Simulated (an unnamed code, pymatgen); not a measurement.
# What cell gives these lines?

Radiation: Cu Kα1 X-rays, λ = 1.54056 Å. One phase. Its formula is Ru3FeC. Its calculated density is 9.95 g/cm³.

Simulated with pymatgen: kinematic powder X-ray diffraction, neutral independent atoms without anomalous dispersion, Lorentz-polarisation factor of an unpolarised beam without monochromator; no thermal factor. Listed are lines of intensity 0.1 or more between 10° and 80°.

| 2θ (°) | I |
| --- | --- |
| 22.451 | 5.8 |
| 31.961 | 1.2 |
| 39.411 | 100.0 |
| 45.828 | 53.6 |
| 51.609 | 2.2 |
| 56.960 | 0.6 |
| 66.819 | 33.1 |
| 71.468 | 1.0 |
| 75.993 | 0.3 |

**Task.** Index the lines, give the cell and say what the absences tell of the space group.

Take 1/d² = (2 sin θ/λ)² for each line. The values are whole multiples N of one number, 0.063873 Å⁻², so the metric is cubic with N = h² + k² + l².

```
2θ (°)  1/d² (Å⁻²)   N       hkl  a = d√N (Å)
22.451     0.06387   1       100       3.9568
31.961     0.12775   2       110       3.9568
39.411     0.19162   3       111       3.9568
45.828     0.25549   4       200       3.9568
51.609     0.31936   5       210       3.9568
56.960     0.38324   6       211       3.9568
66.819     0.51098   8       220       3.9568
71.468     0.57486   9  221, 300       3.9568
75.993     0.63873  10       310       3.9568
```

Cell: a = 3.9568 Å; volume 61.9 Å³.

In the true structure no condition holds for general hkl: the lattice is primitive. The space group sets no further condition on zones or rows. Absences alone leave P23, Pm-3, P432, P-43m and Pm-3m; intensities must choose among them.

Z = ρV/(1.6605 M) = 9.95 × 61.9/(1.6605 × 371.07) = 1.00, so Z = 1.

Structure used (Ru₃FeC, Pm-3m (no. 221)):

```
site   atom    x    y    z  occupancy
  3c  Ru/Fe  1/2  1/2    0  0.95/0.05
  1a  Fe/Ru    0    0    0  0.85/0.15
  1b      C  1/2  1/2  1/2          1
```

A made-up structure: cell and coordinates come from a PBEsol relaxation of a made-up starting structure. For this simulation it was changed by hand, without relaxation: 0.15 of the Fe on site 2 is exchanged with Ru of site 1.

Run times and hardware (FeRu3C), all on 4 threads of Arm Neoverse V1, shared host:

| program | run | level | atoms | k-mesh | cutoff | wall time |
| --- | --- | --- | --- | --- | --- | --- |
| pymatgen | X-ray powder pattern | – | – | – | – | 1.5 s |
| unnamed code | cell relaxation | PBEsol, spin-polarised | 5 | 7×7×7 | 420 eV | 19 s |

[Logs are printed without paths, hosts, clocks, repeated set-up lines and the standing remarks that a program may print on its own settings, such as how far it seeks lower states.]

[A formula made up here can match a known compound.]
